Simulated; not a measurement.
# Amorphous Si (132 atoms): cost and accuracy of settings, part 2 of 3

One fixed geometry of amorphous Si (132 atoms) is solved on a ladder of settings. A setting counts as converged where the r.m.s. difference of forces stays under 1 % of the r.m.s. force.

Kohn-Sham DFT, PBE, PAW (set soft_2), plane waves.

The cell: 132 Si. The quench rate of 20 K/ps far exceeds what a furnace or splat quench reaches. The starting topology of bonds comes from the classical model. Only the Γ point is sampled in the main run, in a cell whose shortest periodic width is 14 Å.

So far. Step 4 (Functional r2SCAN (500 eV)): Forces differ from the reference by 66 meV/Å r.m.s., 14 % of their size; the pressure by -1.1 GPa and the level spacing by +0.020 eV. It took 2.5 min and 13 cycles; the reference's time can't be set against it, since the two runs asked for unlike analyses. Step 5 (Support functions high): Forces differ from the reference by 0.089 meV/Å r.m.s., 0.019 % of their size, well within a tolerance of 1 %; the energy by -0.30 meV/atom.

**6. RPW86 exchange with PBE correlation+rVV10**

The model changes to rPW86 exchange with PBE correlation+rVV10: the semilocal functional is swapped along with the treatment of dispersion, so the differences belong to both.

This step: Kohn-Sham DFT, rPW86 exchange with PBE correlation+rVV10, PAW (set soft_2), plane waves.

input.yaml reads:

```yaml
crystal:
  lattice:
    - [13.9657, 0.0, 0.0]
    - [0.0, 13.9657, 0.0]
    - [0.0, 0.0, 13.9657]
  atoms:
    [... the 132 atom lines of step 2 ...]
kpoints:
  mp_grid: { grid: [1, 1, 1] }
hamiltonian:
  xc: { exchange: rpw86, correlation: pbe }
  dispersion: rvv10
scf:
  occupations: { method: gaussian, width: 0.025 }
output:
  forces: true
  stress: true
  populations: true
  dos:
    method: { smearing: { sigma: 0.15 } }
    de: 0.1
    projected: { site_lists: { Si: [Si] } }
  eigenvalues: true
```

Launch:

```
> dft run input.yaml --threads 4 --pin off --max-ram 8192MiB --backend cpu --events-out ev --progress --plain --runs-dir out
```

Numbers of over 12 decimals in the logs are rounded to 6 here.

The program printed:

```text
[...]
Crystal: 132 atoms, lattice volume = 2723.881 Å³
Basis set: ecut = 420 eV, 52971 PW (Γ), exchange–correlation on 216×216×216 points (8 copies of the dense FFT grid, shifted against one another)
Bands: 396, of which v1, the nominal top of the filled ones, is band 264 counted from 1 (263 counted from 0)
Symmetry: 1 space group operations
[...]
k-points: 1
[...]
rVV10 density: all electrons in the spheres
[...]
SCF iter   1: F=—  HF=-85310.367426 eV  |F-HF|=—  |Δ(HF+E_count)|=         —  Δρ=4.99e-3  dr2=1.71e0  ethr=1.77e-3  ⟨swp⟩=6.0  Hψ=1840  notcnv=0  defer=66
[...]
SCF iter   8: F=—  HF=-85309.979877 eV  |F-HF|=—  |Δ(HF+E_count)|=   1.41e-8  Δρ=1.45e-6  dr2=1.53e-7  ethr=3.61e-10  ⟨swp⟩=2.0  Hψ=383  notcnv=0  defer=127
SCF iter   9: F=-85309.979877 eV  HF=-85309.979877 eV  |F-HF|=1.33e-8  |Δ(HF+E_count)|=   1.46e-8  Δρ=3.73e-7  dr2=1.58e-8  ethr=1.89e-11  ⟨swp⟩=16.0  Hψ=2361  notcnv=0
SCF 1 converged in 9 iterations: F = -85309.979877 eV  dr2 = 1.58e-8
[...]
SCF converged after 9 iterations
Free energy (F): -85309.979877 eV
[...]
Internal energy: -85309.976452 eV  (E = F + TS)
E sigma→0 (E₀):  -85309.978164 eV
Entropy (-TS):   -0.003425 eV (-0.026 meV/atom)
Fermi energy:    6.246475 eV
[...]
Σ components = -85309.979877   (vs F -85309.979877, Δ=0.00e0)
--- Forces (eV/Å), atoms counted from 1 ---
  atom   1  Si     0.55728590    -0.14105719     0.55698466
  atom   2  Si     0.48127160    -0.18989387    -0.51098585
  atom   3  Si    -0.34672188     0.83441395     0.02529836
  atom   4  Si     0.35006954    -0.23402265     0.20493728
[...]
atom 132  Si     0.59214907     0.16728389     0.63124302
  max |Σ_I F_I| component: 3.17e-5 eV/Å
--- Stress (GPa, compression-positive) ---
        0.643335       0.631239       0.094492
        0.631239       0.704819       0.902011
        0.094492       0.902010       0.409705
  P = ⅓ Tr σ = 0.5860 GPa (5.860 kbar)
--- Band table (eV) ---
[...]
--- Löwdin populations: 132 sites ---
  site symbol       q [e]
     0     Si      3.9569
     1     Si      3.9691
     2     Si      3.9199
[...]
131     Si      3.9607
  spilling = 0.011554 (of n_electrons = 528.000000)
```

Run time: 74 s. Hardware: 4 threads of Arm Neoverse V1, shared host; peak memory 3.8 GiB; 4.9 min of CPU time.

Keys that differ from the reference: hamiltonian.dispersion = "rvv10", hamiltonian.xc removed, hamiltonian.xc.correlation = "pbe" and hamiltonian.xc.exchange = "rpw86".

Forces differ from the reference by 40 meV/Å r.m.s., 8.4 % of their size; the pressure by +1.0 GPa.

**7. K-mesh 2×2×2**

Large cells are often run on few k-points; this run checks whether the reference had enough.

This step: Kohn-Sham DFT, PBE, PAW (set soft_2), plane waves.

input.yaml, the sections that differ from step 6:

```yaml
kpoints:
  mp_grid: { grid: [2, 2, 2] }
hamiltonian:
  xc: pbe
output:
  forces: true
  stress: true
  populations: intrinsic
  dos:
    method: { smearing: { sigma: 0.1 } }
    de: 0.1
    projected: { site_lists: { Si: [Si] } }
  eigenvalues: true
# crystal, scf: as in step 6
```

The program printed:

```text
[...]
Crystal: 132 atoms, lattice volume = 2723.881 Å³
Basis set: ecut = 420 eV, 52971 PW (Γ), exchange–correlation on 192×192×192 points (8 copies of the dense FFT grid, shifted against one another)
Bands: 396, of which v1, the nominal top of the filled ones, is band 264 counted from 1 (263 counted from 0)
Symmetry: 1 space group operations
[...]
k-points: 8
[...]
SCF iter   1: F=—  HF=-83893.322872 eV  |F-HF|=—  |Δ(HF+E_count)|=         —  Δρ=3.15e-3  dr2=9.24e-1  ethr=1.77e-3  ⟨swp⟩=6.9  Hψ=25413  notcnv=0  defer=710
[...]
SCF iter   8: F=—  HF=-83893.218852 eV  |F-HF|=—  |Δ(HF+E_count)|=   1.38e-6  Δρ=2.00e-6  dr2=4.70e-7  ethr=8.90e-10  ⟨swp⟩=3.0  Hψ=6487  notcnv=0  defer=1006
SCF iter   9: F=-83893.218852 eV  HF=-83893.218852 eV  |F-HF|=2.35e-8  |Δ(HF+E_count)|=   1.35e-7  Δρ=7.46e-7  dr2=8.86e-8  ethr=1.89e-11  ⟨swp⟩=44.2  Hψ=27947  notcnv=0
SCF 1 converged in 9 iterations: F = -83893.218852 eV  dr2 = 8.86e-8
[...]
SCF converged after 9 iterations
Free energy (F): -83893.218852 eV
[...]
Internal energy: -83893.206986 eV  (E = F + TS)
E sigma→0 (E₀):  -83893.212919 eV
Entropy (-TS):   -0.011866 eV (-0.090 meV/atom)
Fermi energy:    6.171723 eV
[...]
Σ components = -83893.218852   (vs F -83893.218852, Δ=0.00e0)
--- Forces (eV/Å), atoms counted from 1 ---
  atom   1  Si     0.46769446    -0.11000248     0.68331344
  atom   2  Si     0.40777442    -0.15586540    -0.51240302
  atom   3  Si    -0.33333092     0.76167170     0.03027415
  atom   4  Si     0.30509725    -0.23145044     0.17571882
[...]
atom 132  Si     0.52086678     0.26531962     0.63988566
  max |Σ_I F_I| component: 5.81e-5 eV/Å
--- Stress (GPa, compression-positive) ---
       -0.233572       0.653903       0.208452
        0.653903      -0.306927       0.842971
        0.208452       0.842971      -0.647474
  P = ⅓ Tr σ = -0.3960 GPa (-3.960 kbar)
--- Band table (eV; the first three rows and the last of 8) ---
[...]
--- intrinsic populations: 132 sites ---
  site symbol       q [e]
     0     Si      4.0121
     1     Si      4.0269
     2     Si      3.9633
[...]
131     Si      3.9953
  spilling = -0.000000 (of n_electrons = 528.000000)
```

Run time: 15 min. Hardware: 4 threads; peak memory 7.6 GiB; 58 min of CPU time.

The program notes that it cut back its work space to fit the memory limit.

Forces differ from the reference by 67 meV/Å r.m.s., 14 % of their size, far over a tolerance of 1 %; the energy by -3.3 meV/atom and the pressure by +0.051 GPa. It took 15 min and 9 cycles; the reference's time can't be set against it, since the two runs asked for unlike analyses. This is the tighter run, so the reference isn't converged in this setting (nor is this run shown to be).

**8. Cutoff 500 eV**

A higher cutoff tests whether the basis of the reference is converged. It goes from 420 to 500 eV.

input.yaml, the sections that differ from step 7:

```yaml
kpoints:
  mp_grid: { grid: [1, 1, 1] }
output:
  forces: true
  stress: true
  populations: true
  dos:
    method: { smearing: { sigma: 0.1 } }
    de: 0.1
    projected: { site_lists: { Si: [Si] } }
  eigenvalues: true
basis:
  ecutwfc: "500 eV"
# crystal, hamiltonian, scf: as in step 7
```

The program printed:

```text
[...]
Crystal: 132 atoms, lattice volume = 2723.881 Å³
Basis set: ecut = 500 eV, 68999 PW (Γ), exchange–correlation on 216×216×216 points (8 copies of the dense FFT grid, shifted against one another)
Bands: 396, of which v1, the nominal top of the filled ones, is band 264 counted from 1 (263 counted from 0)
Symmetry: 1 space group operations
[...]
k-points: 1
[...]
SCF iter   1: F=—  HF=-83892.957708 eV  |F-HF|=—  |Δ(HF+E_count)|=         —  Δρ=3.51e-3  dr2=1.17e0  ethr=1.77e-3  ⟨swp⟩=6.0  Hψ=1840  notcnv=0  defer=66
[...]
SCF iter   9: F=—  HF=-83892.811892 eV  |F-HF|=—  |Δ(HF+E_count)|=   6.87e-7  Δρ=1.14e-6  dr2=1.58e-7  ethr=1.67e-10  ⟨swp⟩=2.0  Hψ=523  notcnv=0  defer=121
SCF iter  10: F=-83892.811892 eV  HF=-83892.811892 eV  |F-HF|=1.85e-9  |Δ(HF+E_count)|=   8.76e-8  Δρ=3.94e-7  dr2=2.08e-8  ethr=1.89e-11  ⟨swp⟩=17.0  Hψ=2416  notcnv=0
SCF 1 converged in 10 iterations: F = -83892.811892 eV  dr2 = 2.08e-8
[...]
SCF converged after 10 iterations
Free energy (F): -83892.811892 eV
[...]
Internal energy: -83892.808868 eV  (E = F + TS)
E sigma→0 (E₀):  -83892.810380 eV
Entropy (-TS):   -0.003024 eV (-0.023 meV/atom)
Fermi energy:    6.226354 eV
[...]
Σ components = -83892.811892   (vs F -83892.811892, Δ=0.00e0)
--- Forces (eV/Å), atoms counted from 1 ---
  atom   1  Si     0.46914850    -0.09975588     0.54333443
  atom   2  Si     0.48886399    -0.19615637    -0.46098612
  atom   3  Si    -0.34537934     0.79595570    -0.00418867
  atom   4  Si     0.32940942    -0.26655620     0.18462365
[...]
atom 132  Si     0.55052309     0.16045940     0.64263881
  max |Σ_I F_I| component: 1.98e-5 eV/Å
--- Stress (GPa, compression-positive) ---
       -0.356442       0.618768       0.083284
        0.618768      -0.313722       0.894091
        0.083284       0.894091      -0.671478
  P = ⅓ Tr σ = -0.4472 GPa (-4.472 kbar)
--- Band table (eV) ---
[...]
--- Löwdin populations: 132 sites ---
  site symbol       q [e]
     0     Si      3.9581
     1     Si      3.9695
     2     Si      3.9214
[...]
131     Si      3.9618
  spilling = 0.011492 (of n_electrons = 528.000000)
```

Elapsed: 71 s, on 4 threads; peak memory 3.9 GiB; 4.6 min of CPU time.

Forces differ from the reference by 0.065 meV/Å r.m.s., 0.014 % of their size, well within a tolerance of 1 %; the energy by -0.17 meV/atom.

**9. Support functions low**

With localised support functions most steps grow linearly with size, though the diagonalisation grows faster unless the density matrix is cut; this run measures error and cost at this size.

This step: Kohn-Sham DFT, PBE, PAW (set soft_2), localised support functions (low).

input.yaml, the sections that differ from step 8:

```yaml
scf:
  occupations: { method: gaussian, width: 0.025 }
  eigensolver: { kind: { support_functions: { accuracy: low } } }
  max_iter: 150
output:
  forces: true
  stress: true
  populations: true
  dos:
    method: { smearing: { sigma: 0.08 } }
    de: 0.1
    projected: { site_lists: { Si: [Si] } }
  eigenvalues: true
# crystal, kpoints, hamiltonian: as in step 8
# basis: removed
```

The program printed:

```text
[...]
Crystal: 132 atoms, lattice volume = 2723.881 Å³
Basis set: ecut = 420 eV, 52971 PW (Γ), exchange–correlation on 192×192×192 points (8 copies of the dense FFT grid, shifted against one another)
Bands: 317, of which v1, the nominal top of the filled ones, is band 264 counted from 1 (263 counted from 0)
Symmetry: 1 space group operations
k-points: 1
[...]
SCF iter   1: F=—  HF=-83868.486999 eV  |F-HF|=—  |Δ(HF+E_count)|=         —  Δρ=3.61e-2  dr2=4.29e1  ethr=1.00e-1
[...]
SCF iter   9: F=—  HF=-83892.758076 eV  |F-HF|=—  |Δ(HF+E_count)|=   5.73e-3  Δρ=2.70e-5  dr2=5.07e-5  ethr=5.89e-8  κ⁻¹=2.9e-6(r=7)
SCF iter  10: F=-83892.766425 eV  HF=-83892.766420 eV  |F-HF|=4.61e-6  |Δ(HF+E_count)|=   8.34e-3  Δρ=1.24e-5  dr2=8.62e-6  ethr=9.60e-9
SCF 1 converged in 10 iterations: F = -83892.824397 eV  dr2 = 8.62e-6
[...]
SCF converged after 10 iterations
[...]
Free energy (F): -83892.824397 eV
[...]
Internal energy: -83892.821551 eV  (E = F + TS)
E sigma→0 (E₀):  -83892.822974 eV
Entropy (-TS):   -0.002846 eV (-0.022 meV/atom)
Fermi energy:    6.226991 eV
[...]
Σ components = -83892.824397   (vs F -83892.824397, Δ=0.00e0)
--- Forces (eV/Å), atoms counted from 1 ---
  atom   1  Si     0.46887555    -0.09993113     0.54380948
  atom   2  Si     0.48896227    -0.19623310    -0.46104265
  atom   3  Si    -0.34503466     0.79518538    -0.00422188
  atom   4  Si     0.32900426    -0.26581651     0.18510918
[...]
atom 132  Si     0.55053976     0.16062817     0.64323948
  max |Σ_I F_I| component: 3.19e-3 eV/Å
--- Stress (GPa, compression-positive) ---
       -0.348988       0.618713       0.083195
        0.618729      -0.306142       0.894472
        0.083195       0.894465      -0.664217
  P = ⅓ Tr σ = -0.4398 GPa (-4.398 kbar)
--- Band table (eV) ---
[...]
--- Löwdin populations: 132 sites ---
  site symbol       q [e]
     0     Si      3.9581
     1     Si      3.9695
     2     Si      3.9215
[...]
131     Si      3.9618
  spilling = 0.011493 (of n_electrons = 528.000000)
[...]
```

Wall time 1.9 min (4 threads); peak memory 2.9 GiB.

Keys that differ from the reference: support_functions.accuracy = "low" and scf.max_iter = 150.

Forces differ from the reference by 0.34 meV/Å r.m.s., 0.072 % of their size, well within a tolerance of 1 %; the energy by -0.26 meV/atom. It took 1.9 min and 10 cycles; the reference's time can't be set against it, since the two runs asked for unlike analyses. The two runs also began from different starting densities, which bears on cycles and time.

**10. Cutoff 600 eV**

A higher cutoff tests whether the basis of the reference is converged. It goes from 420 to 600 eV.

This step: Kohn-Sham DFT, PBE, PAW (set soft_2), plane waves.

input.yaml, the sections that differ from step 9:

```yaml
scf:
  occupations: { method: gaussian, width: 0.025 }
output:
  forces: true
  stress: true
  populations: true
  dos:
    method: { smearing: { sigma: 0.1 } }
    de: 0.1
    projected: { site_lists: { Si: [Si] } }
  eigenvalues: true
basis:
  ecutwfc: "600 eV"
# crystal, kpoints, hamiltonian: as in step 9
```

The program printed:

```text
[...]
Crystal: 132 atoms, lattice volume = 2723.881 Å³
Basis set: ecut = 600 eV, 91047 PW (Γ), exchange–correlation on 240×240×240 points (8 copies of the dense FFT grid, shifted against one another)
Bands: 396, of which v1, the nominal top of the filled ones, is band 264 counted from 1 (263 counted from 0)
Symmetry: 1 space group operations
[...]
k-points: 1
[...]
SCF iter   1: F=—  HF=-83892.966584 eV  |F-HF|=—  |Δ(HF+E_count)|=         —  Δρ=3.52e-3  dr2=1.17e0  ethr=1.77e-3  ⟨swp⟩=6.0  Hψ=1840  notcnv=0  defer=67
[...]
SCF iter   9: F=—  HF=-83892.819756 eV  |F-HF|=—  |Δ(HF+E_count)|=   6.91e-7  Δρ=1.14e-6  dr2=1.59e-7  ethr=1.64e-10  ⟨swp⟩=2.0  Hψ=523  notcnv=0  defer=121
SCF iter  10: F=-83892.819756 eV  HF=-83892.819756 eV  |F-HF|=1.54e-9  |Δ(HF+E_count)|=   8.71e-8  Δρ=3.92e-7  dr2=2.07e-8  ethr=1.89e-11  ⟨swp⟩=16.0  Hψ=2416  notcnv=0
SCF 1 converged in 10 iterations: F = -83892.819756 eV  dr2 = 2.07e-8
[...]
SCF converged after 10 iterations
Free energy (F): -83892.819756 eV
[...]
Internal energy: -83892.816732 eV  (E = F + TS)
E sigma→0 (E₀):  -83892.818244 eV
Entropy (-TS):   -0.003024 eV (-0.023 meV/atom)
Fermi energy:    6.226313 eV
[...]
Σ components = -83892.819756   (vs F -83892.819756, Δ=0.00e0)
--- Forces (eV/Å), atoms counted from 1 ---
  atom   1  Si     0.46917098    -0.09975800     0.54335402
  atom   2  Si     0.48887812    -0.19615678    -0.46095502
  atom   3  Si    -0.34539581     0.79596659    -0.00416209
  atom   4  Si     0.32941110    -0.26658094     0.18462588
[...]
atom 132  Si     0.55053272     0.16046275     0.64265289
  max |Σ_I F_I| component: 1.95e-5 eV/Å
--- Stress (GPa, compression-positive) ---
       -0.357108       0.618779       0.083290
        0.618779      -0.314350       0.894110
        0.083290       0.894110      -0.672117
  P = ⅓ Tr σ = -0.4479 GPa (-4.479 kbar)
--- Band table (eV) ---
[...]
--- Löwdin populations: 132 sites ---
  site symbol       q [e]
     0     Si      3.9581
     1     Si      3.9695
     2     Si      3.9214
[...]
131     Si      3.9618
  spilling = 0.011493 (of n_electrons = 528.000000)
```

Wall time 91 s (4 threads); peak memory 5 GiB; 6 min of CPU time.

Forces differ from the reference by 0.068 meV/Å r.m.s., 0.014 % of their size, well within a tolerance of 1 %; the energy by -0.23 meV/atom. It took 91 s and 10 cycles; the reference's time can't be set against it, since the two runs asked for unlike analyses.

**11. Another setting: crystal.symmetry.detect = false**

Changed here: crystal.symmetry.detect = false.

input.yaml, the sections that differ from step 10:

```yaml
crystal:
  lattice:
    - [13.9657, 0.0, 0.0]
    - [0.0, 13.9657, 0.0]
    - [0.0, 0.0, 13.9657]
  atoms:
    [... the 132 atom lines of step 2 ...]
  symmetry: { detect: false }
output:
  forces: true
  stress: true
  populations: intrinsic
  dos:
    method: { smearing: { sigma: 0.08 } }
    de: 0.1
    projected: { site_lists: { Si: [Si] } }
  eigenvalues: true
# kpoints, hamiltonian, scf: as in step 10
# basis: removed
```

The program printed:

```text
[...]
Crystal: 132 atoms, lattice volume = 2723.881 Å³
Basis set: ecut = 420 eV, 52971 PW (Γ), exchange–correlation on 192×192×192 points (8 copies of the dense FFT grid, shifted against one another)
Bands: 396, of which v1, the nominal top of the filled ones, is band 264 counted from 1 (263 counted from 0)
Symmetry: 1 space group operations
k-points: 1
[...]
SCF iter   1: F=—  HF=-83892.936874 eV  |F-HF|=—  |Δ(HF+E_count)|=         —  Δρ=3.51e-3  dr2=1.17e0  ethr=1.77e-3  ⟨swp⟩=6.0  Hψ=1840  notcnv=0  defer=62
[...]
SCF iter   9: F=—  HF=-83892.789730 eV  |F-HF|=—  |Δ(HF+E_count)|=   6.51e-7  Δρ=1.13e-6  dr2=1.63e-7  ethr=1.75e-10  ⟨swp⟩=2.0  Hψ=421  notcnv=0  defer=121
SCF iter  10: F=-83892.789730 eV  HF=-83892.789730 eV  |F-HF|=6.26e-10  |Δ(HF+E_count)|=   8.41e-8  Δρ=4.05e-7  dr2=1.97e-8  ethr=1.89e-11  ⟨swp⟩=17.0  Hψ=2382  notcnv=0
SCF 1 converged in 10 iterations: F = -83892.789730 eV  dr2 = 1.97e-8
[...]
SCF converged after 10 iterations
Free energy (F): -83892.789730 eV
[...]
Internal energy: -83892.786706 eV  (E = F + TS)
E sigma→0 (E₀):  -83892.788218 eV
Entropy (-TS):   -0.003024 eV (-0.023 meV/atom)
Fermi energy:    6.226369 eV
[...]
Σ components = -83892.789730   (vs F -83892.789730, Δ=0.00e0)
--- Forces (eV/Å), atoms counted from 1 ---
  atom   1  Si     0.46903250    -0.09980138     0.54348322
  atom   2  Si     0.48886899    -0.19616451    -0.46090505
  atom   3  Si    -0.34544668     0.79595479    -0.00419651
  atom   4  Si     0.32946435    -0.26651911     0.18463350
[...]
atom 132  Si     0.55044446     0.16038369     0.64274770
  max |Σ_I F_I| component: 2.06e-5 eV/Å
--- Stress (GPa, compression-positive) ---
       -0.356019       0.618773       0.083311
        0.618773      -0.313317       0.894137
        0.083311       0.894137      -0.671109
  P = ⅓ Tr σ = -0.4468 GPa (-4.468 kbar)
--- Band table (eV) ---
[...]
--- intrinsic populations: 132 sites ---
  site symbol       q [e]
     0     Si      4.0106
     1     Si      4.0134
     2     Si      3.9731
[...]
131     Si      4.0029
  spilling = 0.000000 (of n_electrons = 528.000000)
```

Run time: 54 s. Hardware: 4 threads; peak memory 3.1 GiB; 3.5 min of CPU time.

Forces differ from the reference by 0 meV/Å r.m.s., 1.0e-4 % of their size.

**12. All settings compared**

Each row is set against the plane-wave reference (Kohn-Sham DFT, PBE, PAW (set soft_2), plane waves; r.m.s. force component 0.478 eV/Å). Energies are set beside the reference only for runs with its functional, potentials and electron count. The program adds a Pulay correction for the finite basis to its stress, so pressure follows the cutoff otherwise than in a code without one. Times are for 4 threads of Arm Neoverse V1, shared host. The reference's time includes grids, which some other runs skip.

| run | Δ force, r.m.s. (meV/Å) | share of r.m.s. force (%) | Δ energy (meV/atom) | Δ pressure (GPa) | Δ gap (eV) | cycles | time | host memory (GiB) |
| --- | --- | --- | --- | --- | --- | --- | --- | --- |
| reference | - | - | - | - | - | 10 | 58 s | 3.1 |
| JTH PAW set (390 eV) | 4.94 | 1.03 | - | -0.0763 | 6.0e-4 | 17 | 60 s | 4.1 |
| functional r2SCAN (500 eV) | 65.9 | 13.8 | - | -1.14 | 0.0203 | 13 | 2.5 min | 7.0 |
| support functions high | 0.089 | 0.0186 | -0.299 | -0.0019 | 0 | 16 | 7.4 min | 6.1 |
| rPW86 exchange with PBE correlation+rVV10 | 40.0 | 8.36 | - | 1.03 | -0.0021 | 9 | 74 s | 3.8 |
| k-mesh 2×2×2 | 66.6 | 13.9 | -3.25 | 0.0508 | - | 9 | 15 min | 7.6 |
| cutoff 500 eV | 0.065 | 0.0136 | -0.168 | -4.0e-4 | 0 | 10 | 71 s | 3.9 |
| support functions low | 0.344 | 0.0718 | -0.263 | 0.007 | -2.0e-4 | 10 | 1.9 min | 2.9 |
| cutoff 600 eV | 0.068 | 0.0141 | -0.228 | -0.001 | 0 | 10 | 91 s | 5.0 |
| crystal.symmetry.detect = false | 0 | 1.0e-4 | - | 0 | 0 | 10 | 54 s | 3.1 |

[end of part 2 of 3]

[Logs are printed without paths, hosts, clocks, repeated set-up lines and the standing remarks that a program may print on its own settings, such as how far it seeks lower states.]

[Hosts, paths, dates, database ids (printed as entryN), source tags and the programs' standing remarks are cut or masked in the printed files.]
